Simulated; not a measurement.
From HSE06 to G0W0: WSeS (2H monolayer (Janus)). The cell holds 3 atoms: 1 W, 1 S and 1 Se. Its edges and angles: a = 3.207 Å, b = 3.207 Å, c = 29.700 Å, α = 90.0°, β = 90.0°, γ = 120.0°. Vacuum lies along c. The calculation used G0W0 on HSE06, plane waves, PAW; PAW set soft_1 (and 1 further level or step), with cutoff 420 eV, 6×6×1 k-mesh, PAW set soft 1, empty bands 238, screening cutoff 54 eV, screening contour deformation, QP bands (v2, c2) in one of its runs. The HSE06 gap over mesh and listed points is 2.336 eV, direct, at k = (0.333, 0.333, 0.000), the G0W0@HSE06 gap over all 7 irreducible mesh points is 2.804 eV, from k = (0.333, 0.333, 0.000) to k = (0.167, 0.167, 0.000) and the GW settings are 6×6×1 mesh, 238 empty bands, screening to 54 eV, PAW set soft_1 files. The known limits are finite bands, screening cutoff and k mesh; no spin-orbit coupling in G0W0. It took 2 runs, 1.9 min in all on 8 threads of AMD EPYC 9B14 (Zen 4), shared host (the runs of this entry). Over all 7 irreducible mesh points the G0W0 gap is 2.804 eV, from k = (0.333, 0.333, 0.000) to k = (0.167, 0.167, 0.000). The HSE06 gap of this run on the mesh is 2.336 eV. Other states bound it: the two that bound the G0W0 gap lie 2.391 eV apart in HSE06, so state for state the correction is 2.804 − 2.391 = +0.413 eV, while gap against gap it is 2.804 − 2.336 = +0.468 eV. The valence state moves by −5.650 − (−5.797) = +0.147 eV and the conduction state by −2.846 − (−3.406) = +0.560 eV, on the run's own scale; how far single levels stand from their limit in bands is not shown. In doubt: masses and optical values from hybrid runs of this build are listed as unsure (in some of the runs), which bears on the screening that GW takes from such a start. Values taken over the cell's volume include its vacuum. The structure was relaxed with PBEsol. Limits: coarse mesh for a sheet; no spin-orbit coupling. The differences hold parts that these runs do not separate: finite bands, cutoffs and mesh, points of the zone that were not corrected, the start of G0W0, spin-orbit coupling missing from it, static nuclei, no electron-hole attraction, a cell that is not a measured one, and what each experiment reads as the gap. How much each gives is not known from the steps shown.

```xyz
3
Lattice="3.2072 0.0000 0.0000 -1.6036 2.7775 0.0000 0.0000 0.0000 29.7000" Properties=species:S:1:pos:R:3
W     0.0000    1.8517   14.9366
S     1.6036    0.9258   16.4698
Se    1.6036    0.9258   13.2302
```

[Paths, hosts, dates, memory and timing lines, banners, echoed tables and standing remarks are left out of the program output.]

[Logs are printed without paths, hosts, clocks, repeated set-up lines and the standing remarks that a program may print on its own settings, such as how far it seeks lower states.]

[Runs of the session that timed out or met a known fault of the program may be left out.]

[Cells called generated may have been cut or substituted from an entry of the Crystallography Open Database or the Materials Project.]

[Hosts, paths, dates, database ids (printed as entryN), source tags and the programs' standing remarks are cut or masked in the printed files.]
